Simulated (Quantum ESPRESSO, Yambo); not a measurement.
A series of runs on MoS2 (2H monolayer).

The cell holds 3 atoms: 1 Mo and 2 S. Its edges and angles: a = 3.185 Å, b = 3.185 Å, c = 16.000 Å, α = 90.0°, β = 90.0°, γ = 120.0°. Vacuum lies along c.

```xyz
3
Lattice="3.1852 0.0000 0.0000 -1.5926 2.7585 0.0000 0.0000 0.0000 16.0000" Properties=species:S:1:pos:R:3
Mo    0.0000    1.8390    8.0000
S     1.5926    0.9195    9.5630
S     1.5926    0.9195    6.4370
```

The structure was relaxed with PBE. The runs that relaxed it are not among those shown.

Binding of the lowest exciton below the direct gap on several meshes. Program: Yambo 5.3.0.

```
    run  100 / in-plane k points  binding (eV)
15×15×1                   0.4444         0.558
12×12×1                   0.6944         0.612
  6×6×1                    2.778         0.778
```

**Question.** Fit the values against 100 / in-plane k points by a straight line and predict the withheld run, 9×9×1 (100 / in-plane k points = 1.235). How good is the prediction?

Least squares: the means are x = 1.306 and y = 0.649 eV; Σ(x − x̄)(y − ȳ) = 0.292 and Σ(x − x̄)² = 3.282, so the slope is 0.08897.

binding: 0.533 +0.0890 x eV, with an r.m.s. residual of 0.013 eV. It predicts 0.643 eV; the run gave 0.691 eV, a miss of +0.048 eV, 22 % of the range of the series. The form is too simple for this series.

With all rows in place the slope between neighbours lies between +0.05641 and +0.2156, so the series is no line and its intercept is not to be trusted; the two rows nearest to it give 0.462 eV.

Limits: not at the basis limit; no spin-orbit coupling.

Measured cost of this study's runs, whether or not they are used above (PBE, MoS2, 3 atoms, cutoff 72 Ry), on shared hosts:

| program | run | k-mesh | bands | hardware | wall time |
| --- | --- | --- | --- | --- | --- |
| Quantum ESPRESSO's pw.x | SCF | 12×12×1 | – | 8 MPI ranks of Arm Neoverse V2 | 13 s |
| Quantum ESPRESSO's pw.x | states at fixed density | 9×9×1 | 29 | 8 MPI ranks of Arm Neoverse V2 | 4.9 s |
| Quantum ESPRESSO's pw.x | states at fixed density | 12×12×1 | 29 | 8 MPI ranks of Arm Neoverse V2 | 7 s |
| Quantum ESPRESSO's pw.x | states at fixed density | 15×15×1 | 29 | 8 MPI ranks of Arm Neoverse V2 | 10 s |

Each time is that of one step. Some steps read the files of earlier runs, which need not all be listed here.

[Paths, hosts, dates, memory and timing lines, banners, echoed tables and standing remarks are left out of the program output.]

[Logs are printed without paths, hosts, clocks, repeated set-up lines and the standing remarks that a program may print on its own settings, such as how far it seeks lower states.]

[Runs of the session that timed out or met a known fault of the program may be left out.]

[Hosts, paths, dates, database ids (printed as entryN), source tags and the programs' standing remarks are cut or masked in the printed files.]

[This study's Quantum ESPRESSO runs used version 7.5.]
